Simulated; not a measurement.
## V(100) / 5 layers MgO / V(100): current against voltage

How much leaks through the barrier in V(100) / 5 layers MgO / V(100)?

Calculated with an electronic-structure code; plane-wave DFT, PBE+D3(BJ), PAW files; relaxation of a short slab with its lowest layers held; PAW set soft_1, in the first sound run; inputs show where later runs differ.

### 1. The starting structure

The cell holds 18 atoms: 8 V, 5 O and 5 Mg. Cell: a = 3.026 Å, b = 3.026 Å, c = 36.750 Å, α = 90.0°, β = 90.0°, γ = 90.0°. It derives from MgO and V. Vacuum lies along c.

### 2. Relaxation of a short slab

The distances at the junction aren't known in advance. A short slab of four layers a side finds them cheaply; its lowest layers are held. D3(BJ) dispersion is added in case the barrier binds weakly; it also acts between the metal's atoms, where it tends to overbind.

input.yaml

```yaml
crystal:
  lattice:
    - [3.026, 0.0, 0.0]
    - [0.0, 3.026, 0.0]
    - [0.0, 0.0, 36.7498961151]
  atoms:
    - { symbol: V, position: [0.5, 0.5, 0.1632657676] }
    - { symbol: V, position: [0.0, 0.0, 0.204435952] }
    - { symbol: V, position: [0.5, 0.5, 0.2456061365] }
    - { symbol: V, position: [0.0, 0.0, 0.2867763209] }
    - { symbol: O, position: [0.0, 0.0, 0.3463763924] }
    - { symbol: Mg, position: [0.5, 0.5, 0.3463763924] }
    - { symbol: O, position: [0.5, 0.5, 0.4027799752] }
    - { symbol: Mg, position: [0.0, 0.0, 0.4027799752] }
    - { symbol: O, position: [0.0, 0.0, 0.4591835581] }
    - { symbol: Mg, position: [0.5, 0.5, 0.4591835581] }
    - { symbol: O, position: [0.5, 0.5, 0.515587141] }
    - { symbol: Mg, position: [0.0, 0.0, 0.515587141] }
    - { symbol: O, position: [0.0, 0.0, 0.5719907238] }
    - { symbol: Mg, position: [0.5, 0.5, 0.5719907238] }
    - { symbol: V, position: [0.0, 0.0, 0.6315907953] }
    - { symbol: V, position: [0.5, 0.5, 0.6727609797] }
    - { symbol: V, position: [0.0, 0.0, 0.7139311641] }
    - { symbol: V, position: [0.5, 0.5, 0.7551013485] }
kpoints:
  mp_grid: { grid: [8, 8, 1] }
hamiltonian:
  xc: pbe
  dispersion: d3bj
  pseudopotentials: { kind: paw, paw: { folder: soft_1 } }
scf:
  occupations: { method: fermi_dirac, width: 0.1 }
relax:
  f_tol: 0.03
  max_steps: 80
  constraints: [{ sites: [0, 1] }]
output:
  write_potential: true
  write_density: true
  volumetric_format: npy
```

Command:

```sh
$ dft run input.yaml --threads 4 --pin off --max-ram 15360MiB --backend cpu --events-out ev --progress --plain --runs-dir out
```

Numbers of over 12 decimals in the logs are rounded to 6 here.

The program printed:

```text
Warning: crystal.symmetry: narrowed to the stabiliser of the relax constraints — unitary ops 16 → 8; lowered at sites 0, 1, 16, 17 (the operations that carried what is held of a site onto what its image site leaves free; the constrained walk keeps no symmetry that its constraints do not admit)
Engine: dft, aarch64-unknown-linux-gnu
Pseudopotentials: kind: paw
Pseudopotential: V, paw, valence charge 13, recommended cutoff 420 eV (normal), soft_1/V.paw
Pseudopotential: O, paw, valence charge 6, recommended cutoff 420 eV (normal), soft_1/O.paw
Pseudopotential: Mg, paw, valence charge 10, recommended cutoff 420 eV (normal), soft_1/Mg.paw
Functional definition: PBE
  parameter kappa = 0.804
  parameter beta = 0.066725
  exchange = pbe_x(kappa = kappa, mu = beta*pi^2/3)
  correlation = pbe_c(beta = beta)
Crystal: 18 atoms, lattice volume = 336.507 Å³
Basis set: ecut = 420 eV, 6491 PW (Γ), exchange–correlation on 48×48×500 points (8 copies of the dense FFT grid, shifted against one another)
Bands: 111, of which v1, the nominal top of the filled ones, is band 92 counted from 1 (91 counted from 0)
Symmetry: 8 space group operations
k-points: 15 of 64
Non-local potential: V, projectors of the file, l = 0: 3, l = 1: 2, l = 2: 3, l = 3: 1
Non-local potential: O, projectors of the file, l = 0: 2, l = 1: 2, l = 2: 1
Non-local potential: Mg, projectors of the file, l = 0: 3, l = 1: 2, l = 2: 1
PAW form: soft (Blöchl's): semilocal exchange-correlation on the pseudo side does not see the compensation charge
PAW one-centre angular grid: V, 590 points (default); XC on 64 Gauss nodes
PAW one-centre angular grid: O, 110 points (default); XC on 64 Gauss nodes
PAW one-centre angular grid: Mg, 110 points (default); XC on 64 Gauss nodes
Initial density: superposition of atomic densities (neutral atoms: chi_scale 0, normalization atom)
Initial wavefunctions: pseudopotential atomic-orbital guess
Functional: x = pbe(κ = 0.804, μ = 0.219515), c = pbe(β = 0.066725)
SCF iter   1: F=—  HF=-35789.202941 eV  |F-HF|=—  |Δ(HF+E_count)|=         —  Δρ=1.30e-1  dr2=1.75e2  ethr=3.10e-3  ⟨swp⟩=7.3  Hψ=7063  notcnv=0
preconditioner: auto → LDOS  [metal: Δε(μ)=0.081 eV  Ē_g=7.430 eV  σ=0.100 eV  W_gap=0.20  n_scr=88 (ndim 8)  ℏωp=18.1 eV  f_vac=0.316  D(μ)=8.86/eV (n_scr^D=52)  β→1.0]
SCF iter   2: F=—  HF=-35836.218831 eV  |F-HF|=—  |Δ(HF+E_count)|=    4.70e1  Δρ=2.85e-1  dr2=2.92e3  ethr=3.10e-3  ⟨swp⟩=18.1  Hψ=15198  notcnv=0  defer=10  recentre
SCF iter   3: F=—  HF=-35775.046108 eV  |F-HF|=—  |Δ(HF+E_count)|=    6.12e1  Δρ=6.05e-2  dr2=8.43e1  ethr=3.10e-3  ⟨swp⟩=12.7  Hψ=9188  notcnv=0  defer=14
SCF iter   4: F=—  HF=-35774.917714 eV  |F-HF|=—  |Δ(HF+E_count)|=   1.28e-1  Δρ=1.92e-2  dr2=2.34e1  ethr=3.10e-3  ⟨swp⟩=8.2  Hψ=3938  notcnv=0  defer=10
SCF iter   5: F=—  HF=-35773.664711 eV  |F-HF|=—  |Δ(HF+E_count)|=    1.25e0  Δρ=9.46e-3  dr2=8.09e0  ethr=3.10e-3  ⟨swp⟩=4.2  Hψ=2761  notcnv=0  defer=3
SCF iter   6: F=—  HF=-35772.341172 eV  |F-HF|=—  |Δ(HF+E_count)|=    1.32e0  Δρ=1.48e-2  dr2=2.00e0  ethr=3.10e-3  ⟨swp⟩=3.7  Hψ=2645  notcnv=0
SCF iter   7: F=—  HF=-35771.793891 eV  |F-HF|=—  |Δ(HF+E_count)|=   5.47e-1  Δρ=7.95e-3  dr2=1.60e0  ethr=1.09e-3  ⟨swp⟩=5.0  Hψ=3357  notcnv=0  defer=4
SCF iter   8: F=—  HF=-35771.694458 eV  |F-HF|=—  |Δ(HF+E_count)|=   9.94e-2  Δρ=2.97e-3  dr2=9.07e-2  ethr=8.72e-4  ⟨swp⟩=3.3  Hψ=2339  notcnv=0  defer=1
SCF iter   9: F=—  HF=-35771.690612 eV  |F-HF|=—  |Δ(HF+E_count)|=   3.85e-3  Δρ=2.57e-3  dr2=5.69e-2  ethr=4.93e-5  ⟨swp⟩=2.6  Hψ=2345  notcnv=0
SCF iter  10: F=—  HF=-35771.687861 eV  |F-HF|=—  |Δ(HF+E_count)|=   2.75e-3  Δρ=1.12e-3  dr2=2.24e-2  ethr=3.09e-5  ⟨swp⟩=2.5  Hψ=2294  notcnv=0
SCF iter  11: F=—  HF=-35771.686701 eV  |F-HF|=—  |Δ(HF+E_count)|=   1.16e-3  Δρ=6.58e-4  dr2=6.65e-3  ethr=1.22e-5  ⟨swp⟩=2.3  Hψ=2212  notcnv=0
SCF iter  12: F=—  HF=-35771.686514 eV  |F-HF|=—  |Δ(HF+E_count)|=   1.87e-4  Δρ=2.08e-4  dr2=6.16e-4  ethr=3.61e-6  ⟨swp⟩=2.0  Hψ=2032  notcnv=0
SCF iter  13: F=—  HF=-35771.686569 eV  |F-HF|=—  |Δ(HF+E_count)|=   5.47e-5  Δρ=1.01e-4  dr2=5.07e-5  ethr=3.35e-7  ⟨swp⟩=2.3  Hψ=2327  notcnv=0
SCF iter  14: F=-35771.686596 eV  HF=-35771.686597 eV  |F-HF|=1.54e-6  |Δ(HF+E_count)|=   2.79e-5  Δρ=4.20e-5  dr2=9.66e-6  ethr=1.22e-8  ⟨swp⟩=16.4  Hψ=17287  notcnv=0
SCF 1 converged in 14 iterations: F = -35771.686596 eV  dr2 = 9.66e-6
  greatest PAW one-centre occupation: 1.000 electrons in one spin orbital (limit 2), on the Mg atom at site 9 (counted from 0), in its partial waves of l = 0
relax step   1: F+E_penalty+E_count = -35771.68659551 eV  Δ(F+E_penalty+E_count) = +0.000e0 eV  max|allowed force component| = 1.127e0 eV/Å  Δτ_max = 0.0000 Å  (14 SCF iters, dr2 threshold 2.25e-5 eV, accepted)
Initial density: handed on by an earlier stage of this run
Initial wavefunctions: those handed on with the density
SCF iter   1: F=—  HF=-35772.205785 eV  |F-HF|=—  |Δ(HF+E_count)|=         —  Δρ=2.30e-2  dr2=1.84e1  ethr=3.10e-3  ⟨swp⟩=7.7  Hψ=4756  notcnv=0
preconditioner: auto → LDOS  [metal: Δε(μ)=0.012 eV  Ē_g=6.891 eV  σ=0.100 eV  W_gap=0.03  n_scr=88 (ndim 8)  ℏωp=18.1 eV  f_vac=0.331  D(μ)=15.96/eV (n_scr^D=134)  β→1.0]
SCF iter   2: F=—  HF=-35772.071175 eV  |F-HF|=—  |Δ(HF+E_count)|=   1.35e-1  Δρ=1.53e-2  dr2=2.83e0  ethr=3.10e-3  ⟨swp⟩=2.1  Hψ=2129  notcnv=0
SCF iter   3: F=—  HF=-35771.988823 eV  |F-HF|=—  |Δ(HF+E_count)|=   8.24e-2  Δρ=3.18e-3  dr2=1.33e-1  ethr=1.54e-3  ⟨swp⟩=2.1  Hψ=2076  notcnv=0
SCF iter   4: F=—  HF=-35771.987003 eV  |F-HF|=—  |Δ(HF+E_count)|=   1.82e-3  Δρ=9.16e-4  dr2=1.58e-2  ethr=7.23e-5  ⟨swp⟩=2.3  Hψ=2146  notcnv=0
SCF iter   5: F=—  HF=-35771.986829 eV  |F-HF|=—  |Δ(HF+E_count)|=   1.75e-4  Δρ=4.18e-4  dr2=1.52e-3  ethr=8.61e-6  ⟨swp⟩=2.0  Hψ=2149  notcnv=0
SCF iter   6: F=—  HF=-35771.986831 eV  |F-HF|=—  |Δ(HF+E_count)|=   2.33e-6  Δρ=2.14e-4  dr2=2.43e-4  ethr=8.28e-7  ⟨swp⟩=2.9  Hψ=2403  notcnv=0
SCF iter   7: F=—  HF=-35771.986819 eV  |F-HF|=—  |Δ(HF+E_count)|=   1.19e-5  Δρ=1.01e-4  dr2=8.84e-5  ethr=1.32e-7  ⟨swp⟩=3.0  Hψ=2541  notcnv=0
SCF iter   8: F=-35771.986803 eV  HF=-35771.986820 eV  |F-HF|=1.75e-5  |Δ(HF+E_count)|=   1.20e-6  Δρ=5.74e-5  dr2=2.44e-5  ethr=4.31e-8  ⟨swp⟩=13.9  Hψ=16752  notcnv=0
SCF 2 converged in 8 iterations: F = -35771.986803 eV  dr2 = 2.44e-5
  greatest PAW one-centre occupation: 1.000 electrons in one spin orbital (limit 2), on the Mg atom at site 11 (counted from 0), in its partial waves of l = 0
[...]
SCF iter   9: F=-35772.197956 eV  HF=-35772.197957 eV  |F-HF|=1.40e-6  |Δ(HF+E_count)|=   3.52e-6  Δρ=2.37e-5  dr2=2.85e-6  ethr=1.18e-8  ⟨swp⟩=12.5  Hψ=15249  notcnv=0
SCF 3 converged in 9 iterations: F = -35772.197956 eV  dr2 = 2.85e-6
relax step   3: F+E_penalty+E_count = -35772.19795554 eV  Δ(F+E_penalty+E_count) = -2.112e-1 eV  max|allowed force component| = 3.792e-1 eV/Å  Δτ_max = 0.1945 Å  (9 SCF iters, dr2 threshold 2.17e-5 eV, accepted)
[...]
relax step   4: F+E_penalty+E_count = -35772.29962993 eV  Δ(F+E_penalty+E_count) = -1.017e-1 eV  max|allowed force component| = 2.226e-1 eV/Å  Δτ_max = 0.2000 Å  (9 SCF iters, dr2 threshold 3.94e-5 eV, accepted)
[...]
relax step   5: F+E_penalty+E_count = -35772.36304952 eV  Δ(F+E_penalty+E_count) = -6.342e-2 eV  max|allowed force component| = 1.200e-1 eV/Å  Δτ_max = 0.1946 Å  (9 SCF iters, dr2 threshold 1.71e-5 eV, accepted)
[...]
relax step   6: F+E_penalty+E_count = -35772.39678590 eV  Δ(F+E_penalty+E_count) = -3.374e-2 eV  max|allowed force component| = 5.509e-2 eV/Å  Δτ_max = 0.1919 Å  (10 SCF iters, dr2 threshold 4.19e-6 eV, accepted)
SCF iter   1: F=—  HF=-35772.515798 eV  |F-HF|=—  |Δ(HF+E_count)|=         —  Δρ=1.54e-2  dr2=7.65e0  ethr=3.10e-3  ⟨swp⟩=4.0  Hψ=3815  notcnv=0
preconditioner: auto → LDOS  [metal: Δε(μ)=0.002 eV  Ē_g=7.027 eV  σ=0.100 eV  W_gap=0.00  n_scr=88 (ndim 8)  ℏωp=18.1 eV  f_vac=0.354  D(μ)=14.66/eV (n_scr^D=124)  β→1.0]
SCF iter   2: F=—  HF=-35772.417471 eV  |F-HF|=—  |Δ(HF+E_count)|=   9.83e-2  Δρ=6.10e-3  dr2=4.89e-1  ethr=3.10e-3  ⟨swp⟩=1.3  Hψ=1925  notcnv=0
SCF iter   3: F=—  HF=-35772.411027 eV  |F-HF|=—  |Δ(HF+E_count)|=   6.44e-3  Δρ=4.55e-3  dr2=1.46e-1  ethr=2.66e-4  ⟨swp⟩=2.1  Hψ=2294  notcnv=0
SCF iter   4: F=—  HF=-35772.401536 eV  |F-HF|=—  |Δ(HF+E_count)|=   9.49e-3  Δρ=1.11e-3  dr2=1.76e-2  ethr=7.95e-5  ⟨swp⟩=2.0  Hψ=2252  notcnv=0
SCF iter   5: F=—  HF=-35772.401320 eV  |F-HF|=—  |Δ(HF+E_count)|=   2.16e-4  Δρ=3.88e-4  dr2=1.31e-3  ethr=9.54e-6  ⟨swp⟩=2.1  Hψ=2181  notcnv=0
SCF iter   6: F=—  HF=-35772.401315 eV  |F-HF|=—  |Δ(HF+E_count)|=   5.22e-6  Δρ=1.62e-4  dr2=2.14e-4  ethr=7.12e-7  ⟨swp⟩=2.8  Hψ=2456  notcnv=0
SCF iter   7: F=—  HF=-35772.401298 eV  |F-HF|=—  |Δ(HF+E_count)|=   1.68e-5  Δρ=4.93e-5  dr2=2.99e-5  ethr=1.16e-7  ⟨swp⟩=2.9  Hψ=2524  notcnv=0
SCF iter   8: F=—  HF=-35772.401345 eV  |F-HF|=—  |Δ(HF+E_count)|=   4.72e-5  Δρ=3.26e-5  dr2=1.20e-5  ethr=1.62e-8  ⟨swp⟩=2.4  Hψ=3110  notcnv=0
SCF iter   9: F=—  HF=-35772.401347 eV  |F-HF|=—  |Δ(HF+E_count)|=   1.89e-6  Δρ=1.66e-5  dr2=2.16e-6  ethr=6.54e-9  ⟨swp⟩=2.3  Hψ=2249  notcnv=0
SCF iter  10: F=—  HF=-35772.401347 eV  |F-HF|=—  |Δ(HF+E_count)|=   4.83e-8  Δρ=5.37e-6  dr2=1.97e-7  ethr=1.17e-9  ⟨swp⟩=2.5  Hψ=2350  notcnv=0
SCF iter  11: F=—  HF=-35772.401347 eV  |F-HF|=—  |Δ(HF+E_count)|=   1.52e-7  Δρ=3.26e-6  dr2=1.00e-7  ethr=5.43e-11  ⟨swp⟩=11.1  Hψ=12115  notcnv=0
SCF iter  12: F=-35772.401347 eV  HF=-35772.401347 eV  |F-HF|=1.25e-8  |Δ(HF+E_count)|=   7.22e-8  Δρ=1.18e-6  dr2=1.51e-8  ethr=5.43e-11  ⟨swp⟩=9.7  Hψ=10530  notcnv=0
SCF 7 converged in 12 iterations: F = -35772.401347 eV  dr2 = 1.51e-8
  greatest PAW one-centre occupation: 1.000 electrons in one spin orbital (limit 2), on the Mg atom at site 7 (counted from 0), in its partial waves of l = 0
relax step   7: F+E_penalty+E_count = -35772.40134732 eV  Δ(F+E_penalty+E_count) = -4.561e-3 eV  max|allowed force component| = 2.061e-2 eV/Å  Δτ_max = 0.0931 Å  (12 SCF iters, accepted)
NSCF: frozen V_eff on 15 k-points
the band table was solved once a step of the walk had ended and its energy, with any forces and stress, was formed, with the checks that follow a solve (7242 applications of the Hamiltonian). They found nothing against the state; the energy, forces and stress were not computed again (output.eigenvalues in the input reference)
WARN: The output density's exchange-correlation potential varies sharply where the density is thin. Do not read a vacuum level from v_tot or v_xc, or from such a field of the output density. On a cell that repeats whose density bears no net charge and no dipole along the vacuum's axis use v_es (v_loc + v_h of the components); under efield.dipole_correction with no amplitude use v_es + v_field, which holds any externa [...]
SCF converged after 12 iterations
Free energy (F): -35772.401347 eV
Harris-Foulkes:  -35772.401347 eV  (|F-HF|=1.25e-8)
Internal energy: -35771.940366 eV  (E = F + TS)
E sigma→0 (E₀):  -35772.170857 eV
Entropy (-TS):   -0.460981 eV (-25.610 meV/atom)
Fermi energy:    7.290408 eV
--- Per-component energies (eV) ---
  E_band       = -3982.569060
  E_kinetic    = 3575.461442
  E_local      = -309682.994667  (includes V_loc(G=0)·N_el)
  E_nonlocal   = 1890.770884
  E_hartree    = 152081.711901
  E_xc         = -1418.657224
  E_vxc        = -1802.406151  (∫ρ·V_xc dr)
  E_paw        = -11320.563514  (= ΣΔE_a)
  E_vpaw       = -2126.802543  (= ΣTr[D̂ρ^β])
  E_aug_tail   = 0.011623  (compensation charges beyond the density's cutoff)
  E_ewald      = 129109.424586
  E_disp       = -7.105398  (pairwise vdW)
  E_smearing   = -0.460981  (= −TS)
  E_closure    = -0.000000  (closes the sum)
  Σ components = -35772.401347   (vs F -35772.401347, Δ=0.00e0)
--- Forces (eV/Å), atoms counted from 1 ---
  atom   1  V     -0.00000000     0.00000000     1.01633388
  atom   2  V      0.00000000     0.00000000    -1.00011267
  atom   3  V      0.00000000     0.00000000    -0.01271781
  atom   4  V      0.00000000     0.00000000    -0.02061357
  atom   5  O      0.00000000     0.00000000    -0.01160019
  atom   6  Mg     0.00000000     0.00000000     0.00870531
  atom   7  O     -0.00000000     0.00000000     0.00468584
  atom   8  Mg     0.00000000     0.00000000     0.00190902
  atom   9  O      0.00000000     0.00000000     0.00669421
  atom  10  Mg    -0.00000000     0.00000000     0.00057915
  atom  11  O     -0.00000000     0.00000000     0.00240594
  atom  12  Mg     0.00000000     0.00000000     0.00571726
  atom  13  O      0.00000000     0.00000000    -0.01546112
  atom  14  Mg     0.00000000     0.00000000    -0.00453048
  atom  15  V     -0.00000000     0.00000000     0.01055003
  atom  16  V      0.00000000     0.00000000    -0.00221044
  atom  17  V      0.00000000     0.00000000     0.00224448
  atom  18  V     -0.00000000     0.00000000     0.00725226
  max |Σ_I F_I| component: 1.69e-4 eV/Å
--- Band table (eV; the first three rows and the last of 15) ---
  k-point 0: bands = [... 88 lower, 7.3958, 7.4579, 7.4579, 7.6594, 7.6594, 7.6769, 7.6769, 7.6846, ... 15 higher]
  k-point 1: bands = [... 88 lower, 7.1369, 7.2396, 7.3200, 7.4546, 7.6630, 7.6693, 7.6997, 7.7715, ... 15 higher]
  k-point 2: bands = [... 88 lower, 6.7587, 6.7667, 7.1953, 7.3349, 7.3629, 7.5146, 7.6527, 7.7357, ... 15 higher]
  k-point 14: bands = [... 88 lower, 6.5917, 6.5917, 6.6227, 6.6227, 8.5107, 8.5107, 8.5328, 8.5328, ... 15 higher]
--- Relaxed structure (7 steps of the walk, 7 accepted, 0 SCFs on fresh bases) ---
  F+E_penalty+E_count = -35772.40134732 eV   max|allowed force component| = 2.061e-2 eV/Å
  atoms:
    - { symbol: V, position: [0.5, 0.5, 0.163266] }
    - { symbol: V, position: [0.0, 0.0, 0.204436] }
    - { symbol: V, position: [0.5, 0.5, 0.244975] }
    - { symbol: V, position: [0, 0.0, 0.279518] }
    - { symbol: O, position: [0, 0.0, 0.335328] }
    - { symbol: Mg, position: [0.5, 0.5, 0.333298] }
    - { symbol: O, position: [0.5, 0.5, 0.390889] }
    - { symbol: Mg, position: [0, 0.0, 0.391258] }
    - { symbol: O, position: [0, 0.0, 0.447726] }
    - { symbol: Mg, position: [0.5, 0.5, 0.447725] }
    - { symbol: O, position: [0.5, 0.5, 0.504587] }
    - { symbol: Mg, position: [0, 0.0, 0.504211] }
    - { symbol: O, position: [0, 0.0, 0.560224] }
    - { symbol: Mg, position: [0.5, 0.5, 0.562217] }
    - { symbol: V, position: [0, 0.0, 0.615856] }
    - { symbol: V, position: [0.5, 0.5, 0.650184] }
    - { symbol: V, position: [0, 0.0, 0.691912] }
    - { symbol: V, position: [0.5, 0.5, 0.726786] }
```

Elapsed: 2.4 min, on 4 threads of Arm Neoverse V2, shared host; peak memory 1.2 GiB.

This run has no spin polarisation, although V can carry a moment.

Relaxation path:

```csv
step,energy less that of the first step (eV),largest force component (eV/Å)
1,0.0000,1.1266
2,-0.3002,0.5898
3,-0.5114,0.3792
4,-0.6130,0.2226
5,-0.6765,0.1200
6,-0.7102,0.0551
7,-0.7148,0.0206
```

The atoms that moved most (Å):

```csv
atom,dx,dy,dz,length
V18,0.000,0.000,-1.041,1.041
V16,0.000,0.000,-0.830,0.830
V17,0.000,0.000,-0.809,0.809
V15,0.000,0.000,-0.578,0.578
Mg6,0.000,0.000,-0.481,0.481
O7,0.000,0.000,-0.437,0.437
O13,0.000,0.000,-0.432,0.432
Mg8,0.000,0.000,-0.423,0.423
```

Numbers from this step:

| Property | Result |
| --- | --- |
| free energy | -35772.4013 eV |
| energy at zero smearing | -35772.1709 eV |
| Fermi energy | 7.290 eV |

The largest force component on a free atom ends at 0.021 eV/Å, under the tolerance of 0.03, after 7 steps.

(Continued in part 2 of 2.)

[Logs are printed without paths, hosts, clocks, repeated set-up lines and the standing remarks that a program may print on its own settings, such as how far it seeks lower states.]

[Hosts, paths, dates, database ids (printed as entryN), source tags and the programs' standing remarks are cut or masked in the printed files.]
